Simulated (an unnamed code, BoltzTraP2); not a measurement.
# KRbBr2 (invented, alpha-NaFeO2 type): band edges against volume, part 2 of 4

Wanted: the band edges of KRbBr2 (invented, alpha-NaFeO2 type) over a range of volumes. The cell was relaxed beforehand at this level; its volume lies 1.8 % over that of the starting entry.

unnamed code; DFT PBE, scalar-relativistic, plane waves, PAW.

So far, gap on the ground-state mesh (eV): step 2 (tight relaxation) 4.23; step 3 (curvature at the band edges) 4.23.

**4. Another volume, V/V0 1.06**

Only what the input leaves free is relaxed, among it some of the cell's degrees of freedom.

The next volume of the series.

The cell differs from the one that the last finished run ended in (a 8.412 → 8.577 Å, b 8.412 → 8.577 Å, c 8.412 → 8.577 Å).

File input.yaml:

```yaml
crystal:
  lattice:
    - [2.4721885058, 1.4273188705, 8.0877746792]
    - [-2.4721885058, 1.4273188705, 8.0877746792]
    - [0.0, -2.8546372275, 8.0877747699]
  atoms:
    - { symbol: K, position: [1.0, 0.0, 0.0] }
    - { symbol: Rb, position: [0.5, 0.5, 0.5] }
    - { symbol: Br, position: [0.2538333565, 0.2538333565, 0.2538333565] }
    - { symbol: Br, position: [0.7461666435, 0.7461666435, 0.7461666435] }
kpoints:
  mp_grid: { grid: [6, 6, 6] }
hamiltonian:
  xc: pbe
scf:
  occupations: { method: gaussian, width: 0.02 }
output:
  forces: true
  stress: true
  eigenvalues: true
relax:
  adjacent_minimum: "off"
  f_tol: 0.001
  max_steps: 60
  cell: { stress_tol: 0.02, fix: [volume] }
```

Command:

```
$ dft run input.yaml --threads 4 --pin off --max-ram 8192MiB --backend cpu --events-out ev --progress --plain --runs-dir out
```

Numbers of over 12 decimals in the logs are rounded to 6 here.

What it wrote:

```text
[...]
Crystal: 4 atoms, lattice volume = 171.231 Å³
Basis set: ecut = 420 eV, 3381 PW (Γ), FFT grids on a1−a3, a2−a3, a3, exchange–correlation on 72×72×120 points (8 copies of the dense FFT grid, shifted against one another)
Bands: 20, of which v1, the nominal top of the filled ones, is band 16 counted from 1 (15 counted from 0)
Symmetry: 12 space group operations
[...]
cell:  # Å, volume = 171.2312 Å³
    - [2.472298, 1.427382, 8.087060]
    - [-2.472298, 1.427382, 8.087060]
    - [0, -2.854763, 8.087060]
  atoms:
    - { symbol: K, position: [1.000000, -1.1102230246251565e-16, 5.551115123125783e-17] }
    - { symbol: Rb, position: [0.500000, 0.500000, 0.500000] }
    - { symbol: Br, position: [0.253597, 0.253597, 0.253597] }
    - { symbol: Br, position: [0.746403, 0.746403, 0.746403] }
[key lines of the parts left out:]
SCF converged after 9 iterations
Free energy (F): -10378.544276 eV
Fermi energy:    2.475121 eV
P = ⅓ Tr σ = -0.6372 GPa (-6.372 kbar)
```

Wall time 18 s (4 threads of Arm Neoverse N1, shared host); peak memory 0.51 GiB; 67 s of CPU time.

Step by step:

```
step  energy less that of the first step (eV)  largest force component (eV/Å)  pressure (GPa)  volume (Å³)
   1                                   0.0000                          0.0107           -0.64       171.23
   2                                  -0.0001                          0.0043           -0.64       171.23
   3                                  -0.0001                          0.0000           -0.64       171.23
  4*                                  -0.0001                          0.0000           -0.64       171.23
```

Relaxation steps marked * repeat the geometry before them on a plane-wave basis chosen anew for their cell, so energy and pressure can jump there.

The run keeps the 12 symmetry operations that it works with, so distortions that break them were not tested.

```
conventional cell, symmetrised  before   after  change
                         a (Å)   4.944   4.945  +0.0 %
                         b (Å)   4.944   4.945  +0.0 %
                         c (Å)  24.263  24.261  -0.0 %
              volume (Å³/atom)   42.81   42.81  -0.0 %
```

The relaxed structure:

```xyz
4
Lattice="2.4723 1.4274 8.0871 -2.4723 1.4274 8.0871 0.0000 -2.8548 8.0871" Properties=species:S:1:pos:R:3 pbc="T T T"
K     2.4723    1.4274    8.0871
Rb    0.0000    0.0000   12.1306
Br    0.0000    0.0000    6.1526
Br    0.0000    0.0000   18.1086
```

The cell shrank by 0.0 % in volume. First to last step the energy falls by 0.000 eV, across changes of basis; the largest move, 0.006 Å, is that of Br3 and 1 other atom alike.

**5. Band mesh and path, V/V0 1.06**

Transport needs the bands over the whole zone. They are solved at fixed density on 12×12×12 points, with empty bands.

File input.yaml:

```yaml
crystal:
  lattice:
    - [2.4722977458, 1.4273819403, 8.0870599682]
    - [-2.4722977458, 1.4273819403, 8.0870599682]
    - [0.0, -2.8547633669, 8.0870600589]
  atoms:
    - { symbol: K, position: [1.0, 0.0, 0.0] }
    - { symbol: Rb, position: [0.5, 0.5, 0.5] }
    - { symbol: Br, position: [0.2535970543, 0.2535970543, 0.2535970543] }
    - { symbol: Br, position: [0.7464029457, 0.7464029457, 0.7464029457] }
kpoints:
  mp_grid: { grid: [6, 6, 6] }
  band_path:
    path:
      - [[0.0, 0.0, 0.0], [0.5, 0.5, 0.5], [0.81256471, 0.18743529, 0.5]]
      - [[0.5, -0.18743529, 0.18743529], [0.5, 0.0, 0.0], [0.0, 0.0, 0.0], [0.34371764, -0.34371764, 0.0]]
      - [[0.65628236, 0.0, 0.34371764], [0.5, 0.0, 0.5], [0.0, 0.0, 0.0]]
    npoints: 8
hamiltonian:
  xc: pbe
scf:
  occupations: { method: gaussian, width: 0.01 }
  n_extra_bands: 10
output:
  eigenvalues: true
  boltztrap: { nscf_kmesh: [12, 12, 12] }
checkpoint:
  read: start.run
  write: ck
  compress: false
  write_wavefunctions: false
  write_every: 100000
```

What it wrote:

```text
[...]
Crystal: 4 atoms, lattice volume = 171.231 Å³
Basis set: ecut = 420 eV, 3381 PW (Γ), FFT grids on a1−a3, a2−a3, a3
Bands: 26, of which v1, the nominal top of the filled ones, is band 16 counted from 1 (15 counted from 0)
Symmetry: 12 space group operations
[...]
k-points: 32 of 216
[...]
SCF iter   3: F=-10378.544515 eV  HF=-10378.544515 eV  |F-HF|=8.29e-10  |Δ(HF+E_count)|=   1.24e-9  Δρ=3.14e-7  dr2=8.57e-11  ethr=1.00e-12  ⟨swp⟩=1.0  Hψ=2056  notcnv=0
SCF 1 converged in 3 iterations: F = -10378.544515 eV  dr2 = 8.57e-11
[...]
SCF converged after 3 iterations
Free energy (F): -10378.544515 eV
[...]
Internal energy: -10378.544515 eV  (E = F + TS)
E sigma→0 (E₀):  -10378.544515 eV
Fermi energy:    2.475146 eV
[...]
--- Band table (eV; the first three rows and the last of 32) ---
  k-point 0: bands = [... 12 lower, 0.1659, 0.4217, 0.4217, 0.4262, 4.5241, 6.8349, 7.5680, 7.8000, ... 6 higher]
  k-point 1: bands = [... 12 lower, 0.1619, 0.1680, 0.3690, 0.3748, 5.0429, 7.0081, 7.4839, 7.7513, ... 6 higher]
  k-point 2: bands = [... 12 lower, 0.0034, 0.1559, 0.2457, 0.2827, 6.1219, 6.9186, 7.3025, 8.0299, ... 6 higher]
  k-point 31: bands = [... 12 lower, 0.2834, 0.2834, 0.2959, 0.2959, 5.6136, 5.7274, 7.3182, 7.8927, ... 6 higher]
```

The job ended after 23 s (4 threads; peak memory 0.65 GiB; 88 s of CPU time).

The column dr2 measures how far the density is from self-consistency, as an energy; F and HF (Harris–Foulkes) agree once it is small.

Numbers from this step:

```
free energy : -10378.5445 eV
```

Electronic bands along the path, in eV, zero at the Fermi level of the run; v1 is the highest filled band, c1 the lowest empty one:

```
     point     v4     v3     v2     v1    c1    c2    c3    c4
         Γ  -2.31  -2.05  -2.05  -2.05  2.05  4.36  5.09  5.33
   halfway  -2.27  -2.21  -2.09  -2.09  2.39  4.02  4.96  5.49
         T  -2.19  -2.19  -2.18  -2.18  3.14  3.25  4.84  5.42
   halfway  -2.29  -2.26  -2.23  -2.21  3.86  3.96  4.52  4.58
        H2  -2.49  -2.42  -2.31  -2.28  4.59  4.66  5.39  5.42
jump to H0  -2.49  -2.42  -2.31  -2.28  4.59  4.66  5.39  5.42
   halfway  -2.40  -2.40  -2.34  -2.31  4.68  4.83  4.88  5.13
         L  -2.43  -2.32  -2.32  -2.24  4.27  4.54  4.81  5.11
   halfway  -2.42  -2.32  -2.17  -2.15  3.08  4.56  4.91  5.35
         Γ  -2.31  -2.05  -2.05  -2.05  2.05  4.36  5.09  5.33
   halfway  -2.43  -2.35  -2.22  -2.19  3.41  4.75  5.11  5.11
        S0  -2.50  -2.42  -2.33  -2.29  4.58  4.80  5.20  5.65
jump to S2  -2.50  -2.42  -2.33  -2.29  4.58  4.80  5.20  5.65
   halfway  -2.39  -2.35  -2.30  -2.25  4.01  4.52  5.04  5.41
         F  -2.31  -2.31  -2.25  -2.24  3.75  4.38  4.68  5.50
   halfway  -2.38  -2.28  -2.18  -2.18  3.19  4.39  4.92  5.15
         Γ  -2.31  -2.05  -2.05  -2.05  2.05  4.36  5.09  5.33
```

The path shows a direct gap of 4.10 eV (valence top at Γ, conduction bottom at Γ).

**6. Effective masses, V/V0 1.06**

input.yaml, the sections that differ from step 5:

```yaml
kpoints:
  mp_grid: { grid: [6, 6, 6] }
output:
  eigenvalues: true
  eigenstates:
    kpoints:
      - [0.0, 0.0, 0.0]
      - [0.003147827, -0.003147827, 0.0]
      - [0.001817399, 0.001817399, -0.003634798]
      - [0.010296765, 0.010296765, 0.010296765]
      - [0.003510945, -0.000940755, -0.00257019]
      - [0.000940755, -0.003510945, 0.00257019]
      - [0.009506762, 0.005055062, 0.007280912]
      - [-0.005055062, -0.009506762, -0.007280912]
      [... 98 more points cut here ...]
# crystal, hamiltonian, scf, checkpoint: as in step 5
```

What it wrote:

```text
[...]
Crystal: 4 atoms, lattice volume = 171.231 Å³
Basis set: ecut = 420 eV, 3381 PW (Γ), FFT grids on a1−a3, a2−a3, a3
Bands: 26, of which v1, the nominal top of the filled ones, is band 16 counted from 1 (15 counted from 0)
Symmetry: 12 space group operations
[...]
k-points: 32 of 216
[...]
--- Band table (eV; the first three rows and the last of 32) ---
  k-point 0: bands = [... 12 lower, 0.1659, 0.4217, 0.4217, 0.4262, 4.5241, 6.8349, 7.5680, 7.8000, ... 6 higher]
  k-point 1: bands = [... 12 lower, 0.1619, 0.1680, 0.3690, 0.3748, 5.0429, 7.0081, 7.4839, 7.7513, ... 6 higher]
  k-point 2: bands = [... 12 lower, 0.0034, 0.1559, 0.2457, 0.2827, 6.1219, 6.9186, 7.3025, 8.0299, ... 6 higher]
  k-point 31: bands = [... 12 lower, 0.2834, 0.2834, 0.2959, 0.2959, 5.6136, 5.7274, 7.3182, 7.8927, ... 6 higher]
[key lines of the parts left out:]
SCF converged after 3 iterations
Free energy (F): -10378.544515 eV
Fermi energy:    2.475146 eV
```

Run time: 14 s. Hardware: 4 threads; peak memory 0.51 GiB; 53 s of CPU time.

At V/V0 = 1.06 the gap is 4.10 eV, from Γ to Γ, against 4.23 eV (Γ to Γ) at 1.

**7. Another volume, V/V0 1.03**

The next volume of the series.

The cell differs from the one that the last finished run ended in (a 8.576 → 8.495 Å, b 8.576 → 8.495 Å, c 8.576 → 8.495 Å).

File input.yaml:

```yaml
crystal:
  lattice:
    - [2.4486424227, 1.4137245314, 8.0107435732]
    - [-2.4486424227, 1.4137245314, 8.0107435732]
    - [0.0, -2.8274485543, 8.010743663]
  atoms:
    - { symbol: K, position: [1.0, 0.0, 0.0] }
    - { symbol: Rb, position: [0.5, 0.5, 0.5] }
    - { symbol: Br, position: [0.2538333565, 0.2538333565, 0.2538333565] }
    - { symbol: Br, position: [0.7461666435, 0.7461666435, 0.7461666435] }
kpoints:
  mp_grid: { grid: [6, 6, 6] }
hamiltonian:
  xc: pbe
scf:
  occupations: { method: gaussian, width: 0.02 }
output:
  forces: true
  stress: true
  eigenvalues: true
relax:
  adjacent_minimum: "off"
  f_tol: 0.001
  max_steps: 60
  cell: { stress_tol: 0.02, fix: [volume] }
```

What it wrote:

```text
[...]
Crystal: 4 atoms, lattice volume = 166.385 Å³
Basis set: ecut = 420 eV, 3261 PW (Γ), FFT grids on a1−a3, a2−a3, a3, exchange–correlation on 72×72×120 points (8 copies of the dense FFT grid, shifted against one another)
Bands: 20, of which v1, the nominal top of the filled ones, is band 16 counted from 1 (15 counted from 0)
Symmetry: 12 space group operations
[...]
--- Relaxed structure (3 steps of the walk, 3 accepted, 1 SCFs on fresh bases) ---
[...]
cell:  # Å, volume = 166.3850 Å³
    - [2.448646, 1.413727, 8.010721]
    - [-2.448646, 1.413727, 8.010721]
    - [0, -2.827453, 8.010721]
  atoms:
    - { symbol: K, position: [1.0, 0.0, 0.0] }
    - { symbol: Rb, position: [0.5, 0.5, 0.500000] }
    - { symbol: Br, position: [0.253716, 0.253716, 0.253716] }
    - { symbol: Br, position: [0.746284, 0.746284, 0.746284] }
[key lines of the parts left out:]
SCF converged after 9 iterations
Free energy (F): -10378.559284 eV
Fermi energy:    2.677911 eV
P = ⅓ Tr σ = -0.3468 GPa (-3.468 kbar)
```

Wall time 17 s (4 threads); peak memory 0.51 GiB.

Little changed from the start: no atom moved by 0.005 Å and no cell edge by 0.1 %.

**8. Bands over the whole zone, V/V0 1.03**

File input.yaml:

```yaml
crystal:
  lattice:
    - [2.4486459156, 1.4137265481, 8.0107207191]
    - [-2.4486459156, 1.4137265481, 8.0107207191]
    - [0.0, -2.8274525875, 8.0107208088]
  atoms:
    - { symbol: K, position: [1.0, 0.0, 0.0] }
    - { symbol: Rb, position: [0.5, 0.5, 0.5] }
    - { symbol: Br, position: [0.2537161911, 0.2537161911, 0.2537161911] }
    - { symbol: Br, position: [0.7462838089, 0.7462838089, 0.7462838089] }
kpoints:
  mp_grid: { grid: [6, 6, 6] }
  band_path:
    path:
      - [[0.0, 0.0, 0.0], [0.5, 0.5, 0.5], [0.81257004, 0.18742996, 0.5]]
      - [[0.5, -0.18742996, 0.18742996], [0.5, 0.0, 0.0], [0.0, 0.0, 0.0], [0.34371498, -0.34371498, 0.0]]
      - [[0.65628502, 0.0, 0.34371498], [0.5, 0.0, 0.5], [0.0, 0.0, 0.0]]
    npoints: 8
hamiltonian:
  xc: pbe
scf:
  occupations: { method: gaussian, width: 0.01 }
  n_extra_bands: 10
output:
  eigenvalues: true
  boltztrap: { nscf_kmesh: [12, 12, 12] }
checkpoint:
  read: start.run
  write: ck
  compress: false
  write_wavefunctions: false
  write_every: 100000
```

What it wrote:

```text
[...]
Crystal: 4 atoms, lattice volume = 166.385 Å³
Basis set: ecut = 420 eV, 3261 PW (Γ), FFT grids on a1−a3, a2−a3, a3
Bands: 26, of which v1, the nominal top of the filled ones, is band 16 counted from 1 (15 counted from 0)
Symmetry: 12 space group operations
[...]
k-points: 32 of 216
[...]
--- Band table (eV; the first three rows and the last of 32) ---
  k-point 0: bands = [... 12 lower, 0.3162, 0.5911, 0.5911, 0.5961, 4.7598, 7.0730, 7.7772, 7.9877, ... 6 higher]
  k-point 1: bands = [... 12 lower, 0.3130, 0.3222, 0.5351, 0.5415, 5.2937, 7.2412, 7.6729, 7.9861, ... 6 higher]
  k-point 2: bands = [... 12 lower, 0.1560, 0.3088, 0.4051, 0.4443, 6.3899, 7.1086, 7.5062, 8.2682, ... 6 higher]
  k-point 31: bands = [... 12 lower, 0.4415, 0.4415, 0.4563, 0.4563, 5.8745, 5.9960, 7.5081, 8.1080, ... 6 higher]
[key lines of the parts left out:]
SCF converged after 3 iterations
Free energy (F): -10378.559502 eV
Fermi energy:    2.677930 eV
```

Run time: 23 s. Hardware: 4 threads; peak memory 0.63 GiB.

**9. Curvature at the band edges, V/V0 1.03**

input.yaml, the sections that differ from step 8:

```yaml
kpoints:
  mp_grid: { grid: [6, 6, 6] }
output:
  eigenvalues: true
  eigenstates:
    kpoints:
      - [0.0, 0.0, 0.0]
      - [0.003117713, -0.003117713, 0.0]
      - [0.001800013, 0.001800013, -0.003600024]
      - [0.010199566, 0.010199566, 0.010199567]
      - [0.003477357, -0.000931755, -0.002545602]
      - [0.000931755, -0.003477357, 0.002545602]
      - [0.009416738, 0.005007627, 0.007212183]
      - [-0.005007627, -0.009416738, -0.007212183]
      [... 98 more points cut here ...]
# crystal, hamiltonian, scf, checkpoint: as in step 8
```

What it wrote:

```text
[...]
Crystal: 4 atoms, lattice volume = 166.385 Å³
Basis set: ecut = 420 eV, 3261 PW (Γ), FFT grids on a1−a3, a2−a3, a3
Bands: 26, of which v1, the nominal top of the filled ones, is band 16 counted from 1 (15 counted from 0)
Symmetry: 12 space group operations
[...]
k-points: 32 of 216
[...]
--- Band table (eV; the first three rows and the last of 32) ---
  k-point 0: bands = [... 12 lower, 0.3162, 0.5911, 0.5911, 0.5961, 4.7598, 7.0730, 7.7772, 7.9877, ... 6 higher]
  k-point 1: bands = [... 12 lower, 0.3130, 0.3222, 0.5351, 0.5415, 5.2937, 7.2412, 7.6729, 7.9861, ... 6 higher]
  k-point 2: bands = [... 12 lower, 0.1560, 0.3088, 0.4051, 0.4443, 6.3899, 7.1086, 7.5062, 8.2682, ... 6 higher]
  k-point 31: bands = [... 12 lower, 0.4415, 0.4415, 0.4563, 0.4563, 5.8745, 5.9960, 7.5081, 8.1080, ... 6 higher]
[key lines of the parts left out:]
SCF converged after 3 iterations
Free energy (F): -10378.559502 eV
Fermi energy:    2.677930 eV
```

Elapsed: 13 s, on 4 threads; peak memory 0.51 GiB.

At V/V0 = 1.03 the gap is 4.16 eV, from Γ to Γ, against 4.10 eV (Γ to Γ) at 1.06.

**10. Another volume, V/V0 0.97**

The next volume of the series.

The cell differs from the one that the last finished run ended in (a 8.495 → 8.327 Å, b 8.495 → 8.327 Å, c 8.495 → 8.327 Å).

File input.yaml:

```yaml
crystal:
  lattice:
    - [2.4001416455, 1.3857225912, 7.8520730846]
    - [-2.4001416455, 1.3857225912, 7.8520730846]
    - [0.0, -2.771444684, 7.8520731726]
  atoms:
    - { symbol: K, position: [1.0, 0.0, 0.0] }
    - { symbol: Rb, position: [0.5, 0.5, 0.5] }
    - { symbol: Br, position: [0.2538333565, 0.2538333565, 0.2538333565] }
    - { symbol: Br, position: [0.7461666435, 0.7461666435, 0.7461666435] }
kpoints:
  mp_grid: { grid: [6, 6, 6] }
hamiltonian:
  xc: pbe
scf:
  occupations: { method: gaussian, width: 0.02 }
output:
  forces: true
  stress: true
  eigenvalues: true
relax:
  adjacent_minimum: "off"
  f_tol: 0.001
  max_steps: 60
  cell: { stress_tol: 0.02, fix: [volume] }
```

What it wrote:

```text
[...]
Crystal: 4 atoms, lattice volume = 156.693 Å³
Basis set: ecut = 420 eV, 2985 PW (Γ), FFT grids on a1−a3, a2−a3, a3, exchange–correlation on 72×72×120 points (8 copies of the dense FFT grid, shifted against one another)
Bands: 20, of which v1, the nominal top of the filled ones, is band 16 counted from 1 (15 counted from 0)
Symmetry: 12 space group operations
[...]
--- Relaxed structure (3 steps of the walk, 3 accepted, 1 SCFs on fresh bases) ---
[...]
cell:  # Å, volume = 156.6927 Å³
    - [2.399892, 1.385578, 7.853709]
    - [-2.399892, 1.385578, 7.853709]
    - [0, -2.771156, 7.853709]
  atoms:
    - { symbol: K, position: [1.0, 5.551115123125783e-17, 0.0] }
    - { symbol: Rb, position: [0.500000, 0.500000, 0.5] }
    - { symbol: Br, position: [0.253961, 0.253961, 0.253961] }
    - { symbol: Br, position: [0.746039, 0.746039, 0.746039] }
[key lines of the parts left out:]
SCF converged after 5 iterations
Free energy (F): -10378.558642 eV
Fermi energy:    3.127730 eV
P = ⅓ Tr σ = 0.4125 GPa (4.125 kbar)
```

Run time: 16 s. Hardware: 4 threads; peak memory 0.49 GiB; 58 s of CPU time.

Little changed from the start: no atom moved by 0.005 Å and no cell edge by 0.1 %.

**11. Band mesh and path, V/V0 0.97**

File input.yaml:

```yaml
crystal:
  lattice:
    - [2.3998916509, 1.3855782569, 7.8537090569]
    - [-2.3998916509, 1.3855782569, 7.8537090569]
    - [0.0, -2.7711560151, 7.8537091449]
  atoms:
    - { symbol: K, position: [1.0, 0.0, 0.0] }
    - { symbol: Rb, position: [0.5, 0.5, 0.5] }
    - { symbol: Br, position: [0.2539613129, 0.2539613129, 0.2539613129] }
    - { symbol: Br, position: [0.7460386871, 0.7460386871, 0.7460386871] }
kpoints:
  mp_grid: { grid: [6, 6, 6] }
  band_path:
    path:
      - [[0.0, 0.0, 0.0], [0.5, 0.5, 0.5], [0.81258319, 0.18741681, 0.5]]
      - [[0.5, -0.18741681, 0.18741681], [0.5, 0.0, 0.0], [0.0, 0.0, 0.0], [0.34370841, -0.34370841, 0.0]]
      - [[0.65629159, 0.0, 0.34370841], [0.5, 0.0, 0.5], [0.0, 0.0, 0.0]]
    npoints: 8
hamiltonian:
  xc: pbe
scf:
  occupations: { method: gaussian, width: 0.01 }
  n_extra_bands: 10
output:
  eigenvalues: true
  boltztrap: { nscf_kmesh: [12, 12, 12] }
checkpoint:
  read: start.run
  write: ck
  compress: false
  write_wavefunctions: false
  write_every: 100000
```

What it wrote:

```text
[...]
Crystal: 4 atoms, lattice volume = 156.693 Å³
Basis set: ecut = 420 eV, 2985 PW (Γ), FFT grids on a1−a3, a2−a3, a3
Bands: 26, of which v1, the nominal top of the filled ones, is band 16 counted from 1 (15 counted from 0)
Symmetry: 12 space group operations
[...]
k-points: 32 of 216
[...]
--- Band table (eV; the first three rows and the last of 32) ---
  k-point 0: bands = [... 12 lower, 0.6482, 0.9676, 0.9676, 0.9738, 5.2817, 7.5918, 8.2142, 8.3932, ... 6 higher]
  k-point 1: bands = [... 12 lower, 0.6474, 0.6643, 0.9040, 0.9118, 5.8482, 7.7421, 8.0831, 8.4829, ... 6 higher]
  k-point 2: bands = [... 12 lower, 0.4970, 0.6478, 0.7592, 0.8033, 6.9757, 7.5172, 7.9486, 8.7845, ... 6 higher]
  k-point 31: bands = [... 12 lower, 0.7914, 0.7914, 0.8120, 0.8120, 6.4491, 6.5862, 7.9202, 8.5767, ... 6 higher]
[key lines of the parts left out:]
SCF converged after 3 iterations
Free energy (F): -10378.558812 eV
Fermi energy:    3.127739 eV
```

It took 21 s on 4 threads; peak memory 0.61 GiB; 80 s of CPU time.

(Continued in part 3 of 4.)

[Launcher and loader lines and one remark on files are left out of these logs.]

[Logs are printed without paths, hosts, clocks, repeated set-up lines and the standing remarks that a program may print on its own settings, such as how far it seeks lower states.]

[Hosts, paths, dates, database ids (printed as entryN), source tags and the programs' standing remarks are cut or masked in the printed files.]
